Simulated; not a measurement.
Below: the electronic bands of Rh wire along [110], 14 atoms a period.

Level of theory: DFT PBE, plane waves, PAW; bands of a perfect wire; PAW set soft_1. Run with cutoff 420 eV, 1×1×31 k-mesh, Fermi-Dirac occupations, smearing width 0.05 eV, PAW set soft 1. The program's warnings: xc potential rough in thin density.

The electronic bands at the labelled points (eV, zero at the Fermi level; # counts the bands kept):

| point | #56 | #57 | #58 | #59 | #60 | #61 | #62 | #63 |
| --- | --- | --- | --- | --- | --- | --- | --- | --- |
| Γ | -0.23 | -0.11 | 0.01 | 0.03 | 0.04 | 0.09 | 0.13 | 0.41 |
| halfway | -0.35 | -0.27 | -0.16 | -0.10 | 0.09 | 0.20 | 0.22 | 0.23 |
| Z | 0.45 | 0.54 | 0.63 | 0.73 | 0.86 | 0.90 | 0.93 | 0.98 |

Q: What does this show?

Of the bands kept, 15 cross the Fermi level on this path. An even count of 238 valence electrons could fill 119 bands, but bands overlap in energy here, so the system is a metal.

Run time: 2.1 min on 4 threads of Arm Neoverse V1, shared host (SCF, bands and DOS, PBE, Rh, 14 atoms, k-mesh 1×1×31, cutoff 420 eV).

[Hosts, paths, dates, database ids (printed as entryN), source tags and the programs' standing remarks are cut or masked in the printed files.]
